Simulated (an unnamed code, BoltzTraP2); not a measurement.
## AlBP2 (invented, CuAu-ordered zincblende type): polar coupling, polarons and model mobilities: linear response at Γ

unnamed code; DFT PBEsol, scalar-relativistic, plane waves, PAW.

The response to fields and displacements at Γ gives ε∞, the Born charges and the optical modes.

Contents of input.yaml:

```yaml
crystal:
  lattice:
    - [3.4690233601, 0.0, 0.0]
    - [0.0, 3.4690233601, 0.0]
    - [0.0, 0.0, 5.2169845813]
  atoms:
    - { symbol: B, position: [0.0, 0.0, 0.0] }
    - { symbol: Al, position: [0.5, 0.5, 0.5] }
    - { symbol: P, position: [0.0, 0.5, 0.2066937654] }
    - { symbol: P, position: [0.5, 0.0, 0.7933062346] }
kpoints:
  mp_grid: { grid: [10, 10, 8] }
hamiltonian:
  xc: pbesol
scf:
  occupations: { method: fixed }
output:
  eigenvalues: true
phonons:
  method: dfpt
  dielectric: true
  rigid_motions: translations
```

Command:

```sh
$ dft run input.yaml --threads 2 --pin off --max-ram 5120MiB --backend cpu --events-out ev --progress --plain --runs-dir out
```

Q: Predict the Born charge.

Neutrality makes the Born charges add up to zero. The most electronegative element, P, alone carries negative charge. Symmetry leaves 3 kinds of site among the 4 atoms, and equivalent atoms share their principal values.

Numbers from this step:

- CBM k: 0.4, -0.4, 0

ε∞:

```
10.04  0.00  0.00
 0.00 10.04  0.00
 0.00  0.00 10.40
```

ε₀ (ions relaxed, fixed cell):

```
11.27  0.00  0.00
 0.00 11.27  0.00
 0.00  0.00 11.43
```

Born charge (rows field, columns displacement) (e), principal values of the symmetric part by kind of site:

```csv
atom,atoms with these values,low,middle,high,mean
B1,1,0.42,1.07,1.07,0.85
Al2,1,1.77,1.77,2.41,1.98
P3,2,-1.43,-1.42,-1.41,-1.42
```

In full for B1:

```
1.07 0.00 0.00
0.00 1.07 0.00
0.00 0.00 0.42
```

Transverse modes. Infrared lines, with heights relative to the strongest:

```
position (cm⁻¹)  label  IR intensity ((D/A)^2/amu), degenerate modes summed, relative
            180      E                                                            5.7
            434     A1                                                            0.0
            451      E                                                             44
            503     B2                                                             63
            601      E                                                            100
            666     B2                                                             14
```

No LO-TO term; unit eigenvectors of the mass-weighted matrix. The modes at Γ (shares of kinetic energy by element, %):

| mode | frequency (cm⁻¹) | symmetry | B % | Al % | P % |
| --- | --- | --- | --- | --- | --- |
| 1 | 0.0 | - | 11 | 27 | 62 |
| 2 | 0.0 | - | 11 | 27 | 62 |
| 3 | 0.0 | - | 11 | 27 | 62 |
| 4 | 180.3 | E | 12 | 24 | 64 |
| 5 | 180.3 | E | 12 | 24 | 64 |
| 6 | 433.8 | A1 | 0 | 0 | 100 |
| 7 | 451.0 | E | 3 | 48 | 50 |
| 8 | 451.0 | E | 3 | 48 | 50 |
| 9 | 502.6 | B2 | 4 | 73 | 23 |
| 10 | 601.2 | E | 75 | 2 | 24 |
| 11 | 601.2 | E | 75 | 2 | 24 |
| 12 | 665.8 | B2 | 85 | 0 | 15 |

Displacements in mode 4 (180.3 cm⁻¹), the largest set to 1:
```
B1  -0.11  0.86  0.00
Al2  0.10 -0.77  0.00
P3   0.08  1.00  0.00
P4  -0.13 -0.63  0.00
```

Displacements in mode 8 (451.0 cm⁻¹), the largest set to 1:
```
B1  -0.01 -0.38  0.00
Al2  0.01  1.00  0.00
P3  -0.01  0.19  0.00
P4   0.00 -0.93  0.00
```

Measured cost: 1.9 min on 2 threads of AMD EPYC 7R43 (Zen 3), shared host (unnamed code, DFPT phonons, PBEsol, AlBP2, 4 atoms, k-mesh 10×10×8, cutoff 420 eV).

[Launcher and loader lines and one remark on files are left out of these logs.]

[Logs are printed without paths, hosts, clocks, repeated set-up lines and the standing remarks that a program may print on its own settings, such as how far it seeks lower states.]

[Hosts, paths, dates, database ids (printed as entryN), source tags and the programs' standing remarks are cut or masked in the printed files.]
